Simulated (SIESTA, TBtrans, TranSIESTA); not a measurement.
# 5 layers of Pt in Au(100), on the host's in-plane sites (relaxed at zero bias, lead layers held): electron transport, part 3 of 5

Which level of theory is enough for the transmission of 5 layers of Pt in Au(100), on the host's in-plane sites (relaxed at zero bias, lead layers held)? The current runs along the third cell vector; the first and last atoms are layers of the leads.

SIESTA 5.4.2, TranSIESTA 5.4.2 and TBtrans 5.4.2; PBE, numerical atomic orbitals (DZP), PseudoDojo norm-conserving files converted to PSML; other levels are named step by step (the session's first sound run).

So far. Step 3 (Bulk run of the lead): SIESTA lists orbital radii in bohr. The longest on the lead's atoms, 6.13 bohr, is 3.24 Å, so two such orbitals overlap up to 6.49 Å; the nearest atoms of layers two apart are 10.63 Å apart. The projectors of the pseudopotentials let the Hamiltonian reach a little farther than the overlap. Step 4 (Self-consistent junction, 0 V, case PBE, DZP): The open region is not held to a fixed charge; it ends 0.010 electron over neutrality, which is small.

**5. Transmission at zero bias, case PBE, DZP**

This step: PBE, numerical atomic orbitals (DZP), PseudoDojo norm-conserving files converted to PSML; open system by non-equilibrium Green functions (TBtrans 5.4.2).

With the Hamiltonian fixed, the transmission follows on an energy grid along the real axis; no further self-consistency is needed.

File TBT.fdf:

```
TS.Voltage 0 eV
%block TBT.k
  18 0 0 0.0
  0 18 0 0.0
  0 0 1 0.0
%endblock TBT.k
%block TBT.Contour.line
  from -1.02 eV to 1.02 eV
  delta 0.04 eV
  method mid-rule
%endblock TBT.Contour.line
TBT.T.Bulk true
TBT.DOS.Gf true
TBT.T.Eig 0
TBT.Elecs.Eta 0.0001 eV
%include DEV.fdf
```

The run is started by

```
OMP_NUM_THREADS=1 mpirun -n 4 tbtrans TBT.fdf > dzp.tbt0.out
```

What it wrote:

```text
[set-up: chosen lines alone; mixer, timer, moment and ruler lines and repeats of a warning are left out throughout]
                           *  WELCOME TO TBtrans  *
reinit: Reading from file TBT.fdf
reinit: System Label: DEV
tbt: Number of transport k-points = 164
tbt: Electronic temperature (reference)             =  300.0000 K
tbt: No applied bias
tbt:           >> Electrodes <<
tbt: >> Left
tbt:   Chemical shift                               =    0.000000 eV
tbt:   Electronic temperature                       =  300.000000 K
tbt:   Electrode self-energy imaginary Eta          =  0.1000E-03 eV
tbt: >> Right
tbt:   Chemical shift                               =    0.000000 eV
tbt:   Electronic temperature                       =  300.000000 K
tbt:   Electrode self-energy imaginary Eta          =  0.1000E-03 eV
ts:              >> TBtrans contour <<
 Left principal cell is perfect!
 Right principal cell is perfect!
Region (10): [A]-device
  [ 5 -- 14 ]
  [ 1 -- 4 ]
  [ 5 -- 8 ]
  [ 15 -- 18 ]
  [ 13 -- 14 ]
Region (4): [TRI] device region
tbt: [memory] sum of electrode and sparse: 5.237 MB
tbt: Estimated file size of DEV.TBT.nc: 11.017 MB
[...]
Currents (ensure entire Fermi function window):
Left -> Right, V [V] / I [A]:  0.00000     V /  0.00000     A
Left -> Right, V [V] / P [W]:  0.00000     V /  0.00000     W
```

Wall time 1.8 min (4 MPI ranks of Arm Neoverse V1, shared host); peak memory 0.18 GiB.

This step gave:

```
transmission at the Fermi level : 0.6368
open channels of the lead       : 0.9287
conductance                     : 0.6392 G₀
conductance per area            : 5.70e14 S/m²
```

One spin. Transmission against energy, zero at the Fermi level:

```
energy (eV)  transmission
     -1.000         0.368
     -0.920         0.375
     -0.800         0.408
     -0.720         0.475
     -0.600         0.589
     -0.520         0.593
     -0.440         0.617
     -0.320         0.622
     -0.240         0.631
     -0.160         0.626
     -0.040         0.636
      0.000         0.637
      0.040         0.634
      0.160         0.676
      0.240         0.741
      0.320         0.776
      0.440         0.811
      0.520         0.855
      0.600         0.875
      0.640         0.877
      0.720         0.868
      0.800         0.844
      0.920         0.848
      1.000         0.852
```

At the mean Fermi level; k in fractions of b1, b2. Transmission by k, the first 40 of 164 rows:

```
      k1       k2    weight         t
 -0.4444        0  0.006173    0.8463
 -0.3889        0  0.006173    0.9976
 -0.3333        0  0.006173    0.9986
 -0.2778        0  0.006173    0.9972
 -0.2222        0  0.006173    0.9986
 -0.1667        0  0.006173     0.996
 -0.1111        0  0.006173    0.9643
-0.05556        0  0.006173    0.9973
       0        0  0.003086    0.9979
     0.5        0  0.003086  9.39e-11
 -0.4444  0.05556  0.006173    0.2594
 -0.3889  0.05556  0.006173    0.7412
 -0.3333  0.05556  0.006173    0.8412
 -0.2778  0.05556  0.006173    0.8688
 -0.2222  0.05556  0.006173   0.03187
 -0.1667  0.05556  0.006173    0.6806
 -0.1111  0.05556  0.006173    0.9301
-0.05556  0.05556  0.006173     0.924
       0  0.05556  0.006173    0.9973
 0.05556  0.05556  0.006173     0.924
  0.1111  0.05556  0.006173    0.9301
  0.1667  0.05556  0.006173    0.6806
  0.2222  0.05556  0.006173   0.03187
  0.2778  0.05556  0.006173    0.8688
  0.3333  0.05556  0.006173    0.8412
  0.3889  0.05556  0.006173    0.7412
  0.4444  0.05556  0.006173    0.2594
     0.5  0.05556  0.006173  3.31e-11
 -0.4444   0.1111  0.006173   0.08049
 -0.3889   0.1111  0.006173    0.9931
 -0.3333   0.1111  0.006173    0.9924
 -0.2778   0.1111  0.006173    0.9947
 -0.2222   0.1111  0.006173    0.9994
 -0.1667   0.1111  0.006173    0.9884
 -0.1111   0.1111  0.006173    0.9713
-0.05556   0.1111  0.006173    0.9301
       0   0.1111  0.006173    0.9643
 0.05556   0.1111  0.006173    0.9301
  0.1111   0.1111  0.006173    0.9713
  0.1667   0.1111  0.006173    0.9884
```

Mulliken DOS an atom, one spin over height of the atomic layer and energy from the Fermi level.

Values in states/eV, 22 rows by 10 columns, each cell a mean:
```
0.13 0.10 0.13 0.11 0.10 0.11 0.13 0.09 0.12 0.15
0.13 0.09 0.13 0.11 0.10 0.11 0.13 0.09 0.12 0.14
0.14 0.10 0.13 0.12 0.11 0.12 0.13 0.10 0.13 0.15
0.14 0.10 0.14 0.13 0.12 0.13 0.14 0.10 0.14 0.17
0.14 0.10 0.15 0.15 0.13 0.15 0.15 0.10 0.13 0.17
0.12 0.10 0.19 0.23 0.19 0.23 0.19 0.10 0.12 0.14
0.12 0.10 0.18 0.20 0.16 0.19 0.18 0.10 0.11 0.13
0.13 0.11 0.27 0.33 0.32 0.33 0.27 0.11 0.12 0.13
0.13 0.13 0.40 0.54 0.55 0.54 0.39 0.12 0.12 0.14
0.13 0.14 0.53 0.70 0.71 0.69 0.53 0.13 0.12 0.14
0.13 0.11 0.33 0.39 0.38 0.39 0.33 0.11 0.12 0.14
0.12 0.11 0.38 0.49 0.46 0.49 0.38 0.11 0.12 0.14
0.11 0.11 0.39 0.53 0.42 0.53 0.39 0.11 0.11 0.15
0.12 0.14 0.67 0.97 0.76 0.98 0.67 0.14 0.11 0.14
0.12 0.15 0.61 0.62 0.65 0.62 0.61 0.15 0.12 0.14
0.13 0.22 1.00 1.11 1.00 1.11 1.00 0.22 0.13 0.13
0.11 0.15 0.54 0.50 0.36 0.50 0.53 0.15 0.11 0.12
0.11 0.16 0.55 0.45 0.34 0.45 0.55 0.16 0.11 0.12
0.11 0.17 0.54 0.50 0.37 0.50 0.54 0.17 0.10 0.13
0.11 0.20 0.77 0.70 0.49 0.70 0.77 0.19 0.11 0.13
0.12 0.24 0.65 0.45 0.38 0.46 0.66 0.24 0.11 0.13
0.12 0.20 0.59 0.51 0.56 0.51 0.59 0.20 0.11 0.13
```
Columns: height of the atomic layer (Å) from 9.35 to 26.7 (not evenly spaced); rows upwards: energy from the Fermi level (eV) from -1 to 1.

One spin. Open channels of the lead against energy, zero at the Fermi level:

```
energy (eV)  open channels of the lead
     -1.000                      0.780
     -0.920                      0.805
     -0.800                      0.830
     -0.720                      0.830
     -0.600                      0.867
     -0.520                      0.867
     -0.440                      0.867
     -0.320                      0.879
     -0.240                      0.904
     -0.160                      0.904
     -0.040                      0.929
      0.000                      0.929
      0.040                      0.929
      0.160                      0.953
      0.240                      0.953
      0.320                      0.978
      0.440                      0.966
      0.520                      0.978
      0.600                       1.03
      0.720                       1.03
      0.800                      0.978
      0.920                       1.03
      1.000                       1.03
```

One spin; device region. Density of states, device against energy, zero at the Fermi level; read off at these points:

```
energy (eV)  density of states, device (states/eV)
     -1.000                                   3.56
     -0.920                                   3.20
     -0.880                                   4.05
     -0.800                                   5.70
     -0.720                                   3.02
     -0.600                                   2.97
     -0.520                                   2.64
     -0.440                                   6.25
     -0.400                                   6.62
     -0.320                                   3.59
     -0.240                                   4.41
     -0.200                                   4.99
     -0.160                                   2.48
     -0.040                                   2.84
      0.000                                   2.44
      0.040                                   2.56
      0.160                                   5.71
      0.240                                   2.19
      0.320                                   2.25
      0.440                                   1.50
      0.520                                   1.49
      0.600                                   1.38
      0.720                                   1.30
      0.800                                   1.15
      0.920                                   1.17
      1.000                                   1.17
```

The conductance is 0.639 G0. By hand: With G0 = 2e²/h = 77.48 µS, G = 0.639 × 77.48 µS = 49.5 µS, a resistance of 20.2 kΩ a cell. Per area that is a resistance of 0.00176 Ω µm², or 0.550 fΩ m² once the contact resistance of the lead's 0.9309 channels (thermal mean) is taken off.

**6. Self-consistent junction, 0 V, case energy shift 0.02 Ry**

This step: PBE, numerical atomic orbitals (DZP), PseudoDojo norm-conserving files converted to PSML; open system by non-equilibrium Green functions (TranSIESTA 5.4.2).

Changed here: energy shift 0.02 Ry. The energy shift sets how far the orbitals reach: a smaller one gives longer tails, which matter for tunnelling. The electrode was run again at this level first.

File DEV.fdf:

```
SystemLabel DEV
NumberOfAtoms 18
NumberOfSpecies 2
%block ChemicalSpeciesLabel
  1 79 Au
  2 78 Pt
%endblock ChemicalSpeciesLabel
LatticeConstant 1.0 Ang
%block LatticeVectors
  2.948635 0.000000 0.000000
  0.000000 2.948635 0.000000
  0.000000 0.000000 36.100792
%endblock LatticeVectors
AtomicCoordinatesFormat Ang
%block AtomicCoordinatesAndAtomicSpecies
  0.000000 0.000000 1.042500 1
  1.474318 1.474318 3.127500 1
  0.000000 0.000000 5.212500 1
  1.474318 1.474318 7.297500 1
  0.000001 0.000001 9.352948 1
  1.474318 1.474318 11.400217 1
  0.000000 0.000000 13.364208 2
  1.474318 1.474318 15.198900 2
  0.000000 0.000000 17.006402 2
  1.474318 1.474318 18.814143 2
  0.000000 0.000000 20.650567 2
  1.474318 1.474318 22.613630 1
  0.000001 0.000001 24.666155 1
  1.474318 1.474318 26.732148 1
  0.000000 0.000000 28.803292 1
  1.474318 1.474318 30.888292 1
  0.000000 0.000000 32.973292 1
  1.474318 1.474318 35.058292 1
%endblock AtomicCoordinatesAndAtomicSpecies
XC.Functional GGA
XC.Authors PBE
PAO.BasisSize DZP
PAO.EnergyShift 0.02 Ry
PAO.SplitNorm 0.15
Mesh.Cutoff 300 Ry
ElectronicTemperature 300 K
Spin non-polarized
MaxSCFIterations 200
SCF.MustConverge true
SCF.DM.Tolerance 0.002
SCF.H.Tolerance 0.03 eV
TS.SCF.DM.Tolerance 0.0001
TS.SCF.H.Tolerance 2.205e-04 Ry
SCF.Mixer.Method Pulay
SCF.Mixer.Weight 0.05
SCF.Mixer.History 10
WriteMullikenPop 1
%block kgrid.MonkhorstPack
  10 0 0 0.0
  0 10 0 0.0
  0 0 2 0.0
%endblock kgrid.MonkhorstPack
%block TS.Elecs
  Left
  Right
%endblock TS.Elecs
%block TS.Elec.Left
  HS ELEC.TSHS
  DM-init bulk
  chemical-potential Left
  semi-inf-direction -A3
  electrode-position 1
  bulk true
  Eta 0.0001 eV
  Out-of-core true
  tbt.Out-of-core false
%endblock TS.Elec.Left
%block TS.Elec.Right
  HS ELEC.TSHS
  DM-init bulk
  chemical-potential Right
  semi-inf-direction +A3
  electrode-position end -1
  bulk true
  Eta 0.0001 eV
  Out-of-core true
  tbt.Out-of-core false
%endblock TS.Elec.Right
%block TS.ChemPots
  Left
  Right
%endblock TS.ChemPots
%block TS.ChemPot.Left
  mu V/2
  contour.eq
    begin
      C-Left
      T-Left
    end
%endblock TS.ChemPot.Left
%block TS.Contour.C-Left
  part circle
  from -130.0 eV + V/2 to -10 kT + V/2
  points 40
  method g-legendre
%endblock TS.Contour.C-Left
%block TS.Contour.T-Left
  part tail
  from prev to inf
  points 10
  method g-fermi
%endblock TS.Contour.T-Left
%block TS.ChemPot.Right
  mu -V/2
  contour.eq
    begin
      C-Right
      T-Right
    end
%endblock TS.ChemPot.Right
%block TS.Contour.C-Right
  part circle
  from -130.0 eV - V/2 to -10 kT - V/2
  points 40
  method g-legendre
%endblock TS.Contour.C-Right
%block TS.Contour.T-Right
  part tail
  from prev to inf
  points 10
  method g-fermi
%endblock TS.Contour.T-Right
TS.Elecs.Neglect.Principal true
TS.Contours.Eq.Pole 2.5 eV
%block TS.Contours.nEq
  neq
%endblock TS.Contours.nEq
%block TS.Contour.nEq.neq
  part line
  from -|V|/2 - 5 kT to |V|/2 + 5 kT
  delta 0.02 eV
  method mid-rule
%endblock TS.Contour.nEq.neq
Diag.ParallelOverK true
SaveElectrostaticPotential true
DM.UseSaveDM true
SolutionMethod transiesta
TS.Voltage 0 eV
TS.SCF.dQ.Converge false
TS.Contours.nEq.Eta 0.005 eV
```

The run is started by

```
OMP_NUM_THREADS=1 mpirun -n 4 siesta DEV.fdf > short.scf0.out
```

What it wrote:

```text
[...]
initatomlists: Number of atoms, orbitals, and projectors:     18   342   485
siesta: k-grid: Number of k-points = 116
ts: Voltage                                         =    0.0000 Volts
Attempting to read DM, EDM from TSDE file... Failed...
Attempting to read DM from file... Failed...
InitMesh: MESH = 32 x 32 x 384 = 393216
[...]
iscf     Eharris(eV)        E_KS(eV)     FreeEng(eV)     dDmax    Ef(eV) dHmax(eV)
[...]
ts-scf:   12   -79943.922838   -79943.919507   -79943.919507  0.000299 -1.490640  0.259563
[...]
ts-scf:   14   -79943.915650   -79943.916790   -79943.916790  0.000189 -1.490640  0.002293
ts-q:   184.294    75.304     0.708    75.304     0.703  0.887E-02
ts-scf:   15   -79943.916107   -79943.916452   -79943.916452  0.000047 -1.490640  0.002018
[...]
SCF Convergence by DM+H criterion
max |DM_out - DM_in|         :     0.0000469978
max |H_out - H_in|      (eV) :     0.0020182790
     Q(TS) - Q(dev)          :     0.0088671001
SCF cycle converged after 15 iterations
Total charge                  [Q]  :    337.00887
Excess charge                [dQ]  :  8.86710E-03
siesta:         Total =  -70152.338997
siesta:         Fermi =      -1.490640
Job completed
```

It took 3.5 min on 4 MPI ranks; peak memory 0.88 GiB.

The open region is not held to a fixed charge; it ends 0.0089 electron over neutrality, which is small.

**7. Transmission at zero bias, case energy shift 0.02 Ry**

This step: PBE, numerical atomic orbitals (DZP), PseudoDojo norm-conserving files converted to PSML; open system by non-equilibrium Green functions (TBtrans 5.4.2).

TBT.fdf is that of step 5.

The run is started by

```
OMP_NUM_THREADS=1 mpirun -n 4 tbtrans TBT.fdf > short.tbt0.out
```

What it wrote:

```text
[set-up: chosen lines alone; mixer, timer, moment and ruler lines and repeats of a warning are left out throughout]
                           *  WELCOME TO TBtrans  *
reinit: Reading from file TBT.fdf
reinit: System Label: DEV
tbt: Number of transport k-points = 164
tbt: Electronic temperature (reference)             =  300.0000 K
tbt: No applied bias
tbt:           >> Electrodes <<
tbt: >> Left
tbt:   Chemical shift                               =    0.000000 eV
tbt:   Electronic temperature                       =  300.000000 K
[...]
tbt:   Electronic temperature                       =  300.000000 K
tbt:   Electrode self-energy imaginary Eta          =  0.1000E-03 eV
ts:              >> TBtrans contour <<
 Left principal cell is perfect!
 Right principal cell is perfect!
Region (10): [A]-device
  [ 5 -- 14 ]
  [ 1 -- 4 ]
  [ 5 -- 6 ]
  [ 15 -- 18 ]
  [ 13 -- 14 ]
Region (4): [TRI] device region
tbt: [memory] sum of electrode and sparse: 4.758 MB
tbt: Estimated file size of DEV.TBT.nc: 11.017 MB
[...]
Currents (ensure entire Fermi function window):
Left -> Right, V [V] / I [A]:  0.00000     V /  0.00000     A
Left -> Right, V [V] / P [W]:  0.00000     V /  0.00000     W
```

It took 1.8 min on 4 MPI ranks; peak memory 0.23 GiB.

One spin. Transmission against energy, zero at the Fermi level:

```
energy (eV)  transmission
     -1.000         0.376
     -0.920         0.390
     -0.880         0.339
     -0.800         0.399
     -0.720         0.474
     -0.640         0.533
     -0.600         0.583
     -0.520         0.592
     -0.480         0.609
     -0.440         0.594
     -0.360         0.617
     -0.320         0.618
     -0.240         0.621
     -0.160         0.629
     -0.120         0.621
     -0.040         0.614
      0.000         0.634
      0.040         0.636
      0.120         0.669
      0.160         0.681
      0.240         0.745
      0.320         0.778
      0.360         0.794
      0.440         0.813
      0.520         0.852
      0.600         0.875
      0.640         0.874
      0.720         0.867
      0.800         0.844
      0.880         0.847
      0.920         0.848
      1.000         0.852
```

The conductance is 0.634 G0, 0.87 % under that of the case PBE, DZP. Per area that is a resistance of 0.00177 Ω µm², or 0.566 fΩ m² once the contact resistance of the lead's 0.9309 channels (thermal mean) is taken off.

**8. The junction at zero bias, case basis SZP**

This step: PBE, numerical atomic orbitals (SZP), PseudoDojo norm-conserving files converted to PSML; open system by non-equilibrium Green functions (TranSIESTA 5.4.2).

Changed here: basis SZP. A smaller basis is cheaper as a rule and a larger one more complete; the conductance shows what that is worth. The electrode was run again at this level first.

DEV.fdf: that of step 6 with these lines changed.

```diff
@@ -36,4 +36,4 @@
 XC.Authors PBE
-PAO.BasisSize DZP
-PAO.EnergyShift 0.02 Ry
+PAO.BasisSize SZP
+PAO.EnergyShift 0.01 Ry
 PAO.SplitNorm 0.15
```

The run is started by

```
OMP_NUM_THREADS=1 mpirun -n 4 siesta DEV.fdf > szp.scf0.out
```

What it wrote:

```text
[...]
initatomlists: Number of atoms, orbitals, and projectors:     18   234   485
siesta: k-grid: Number of k-points = 116
ts: Voltage                                         =    0.0000 Volts
Attempting to read DM, EDM from TSDE file... Failed...
Attempting to read DM from file... Failed...
InitMesh: MESH = 32 x 32 x 384 = 393216
[...]
iscf     Eharris(eV)        E_KS(eV)     FreeEng(eV)     dDmax    Ef(eV) dHmax(eV)
[...]
ts-scf:   12   -79910.482911   -79910.483677   -79910.483677  0.000085 -2.282665  0.020960
[...]
ts-scf:   14   -79910.487596   -79910.487139   -79910.487139  0.000015 -2.282665  0.004133
ts-q:   184.292    75.283     0.717    75.283     0.717  0.848E-02
ts-scf:   15   -79910.490083   -79910.488627   -79910.488627  0.000045 -2.282665  0.001658
[...]
SCF Convergence by DM+H criterion
max |DM_out - DM_in|         :     0.0000452285
max |H_out - H_in|      (eV) :     0.0016577329
     Q(TS) - Q(dev)          :     0.0084782921
SCF cycle converged after 15 iterations
Total charge                  [Q]  :    337.00848
Excess charge                [dQ]  :  8.47829E-03
siesta:         Total =  -70164.685266
siesta:         Fermi =      -2.282665
Job completed
```

Run time: 98 s. Hardware: 4 MPI ranks; peak memory 0.83 GiB.

The open region is not held to a fixed charge; it ends 0.0085 electron over neutrality, which is small.

**9. T(E) at 0 V, case basis SZP**

This step: PBE, numerical atomic orbitals (SZP), PseudoDojo norm-conserving files converted to PSML; open system by non-equilibrium Green functions (TBtrans 5.4.2).

TBT.fdf is that of step 7.

The run is started by

```
OMP_NUM_THREADS=1 mpirun -n 4 tbtrans TBT.fdf > szp.tbt0.out
```

What it wrote:

```text
[set-up: chosen lines alone; mixer, timer, moment and ruler lines and repeats of a warning are left out throughout]
                           *  WELCOME TO TBtrans  *
reinit: Reading from file TBT.fdf
reinit: System Label: DEV
tbt: Number of transport k-points = 164
tbt: Electronic temperature (reference)             =  300.0000 K
tbt: No applied bias
tbt:           >> Electrodes <<
tbt: >> Left
tbt:   Chemical shift                               =    0.000000 eV
tbt:   Electronic temperature                       =  300.000000 K
[...]
tbt:   Electronic temperature                       =  300.000000 K
tbt:   Electrode self-energy imaginary Eta          =  0.1000E-03 eV
ts:              >> TBtrans contour <<
 Left principal cell is perfect!
 Right principal cell is perfect!
Region (10): [A]-device
  [ 5 -- 14 ]
  [ 1 -- 4 ]
  [ 5 -- 8 ]
  [ 15 -- 18 ]
  [ 13 -- 14 ]
Region (4): [TRI] device region
tbt: [memory] sum of electrode and sparse: 3.081 MB
tbt: Estimated file size of DEV.TBT.nc: 7.571 MB
[...]
Currents (ensure entire Fermi function window):
Left -> Right, V [V] / I [A]:  0.00000     V /  0.00000     A
Left -> Right, V [V] / P [W]:  0.00000     V /  0.00000     W
```

Elapsed: 41 s, on 4 MPI ranks; peak memory 0.19 GiB.

One spin. Table of transmission by energy, zero at the Fermi level:

```
energy (eV)  transmission
     -1.000         0.387
     -0.920         0.348
     -0.880         0.408
     -0.800         0.431
     -0.720         0.481
     -0.640         0.537
     -0.600         0.596
     -0.520         0.598
     -0.440         0.621
     -0.360         0.607
     -0.320         0.635
     -0.240         0.636
     -0.160         0.627
     -0.120         0.621
     -0.040         0.629
      0.000         0.633
      0.040         0.638
      0.120         0.661
      0.160         0.673
      0.240         0.734
      0.320         0.771
      0.360         0.784
      0.440         0.807
      0.520         0.846
      0.600         0.874
      0.640         0.878
      0.680         0.880
      0.720         0.878
      0.800         0.868
      0.880         0.846
      0.920         0.847
      1.000         0.850
```

The conductance is 0.637 G0, within 0.5 % of that of the case PBE, DZP. Per area that is a resistance of 0.00176 Ω µm², or 0.563 fΩ m² once the contact resistance of the lead's 0.9366 channels (thermal mean) is taken off.

(Part 3 of 5 ends here.)

[Logs are printed without paths, hosts, clocks, repeated set-up lines and the standing remarks that a program may print on its own settings, such as how far it seeks lower states.]

[Hosts, paths, dates, database ids (printed as entryN), source tags and the programs' standing remarks are cut or masked in the printed files.]

[The hand estimate by Mott's formula is printed only where it lies within 25 % of the full integral.]
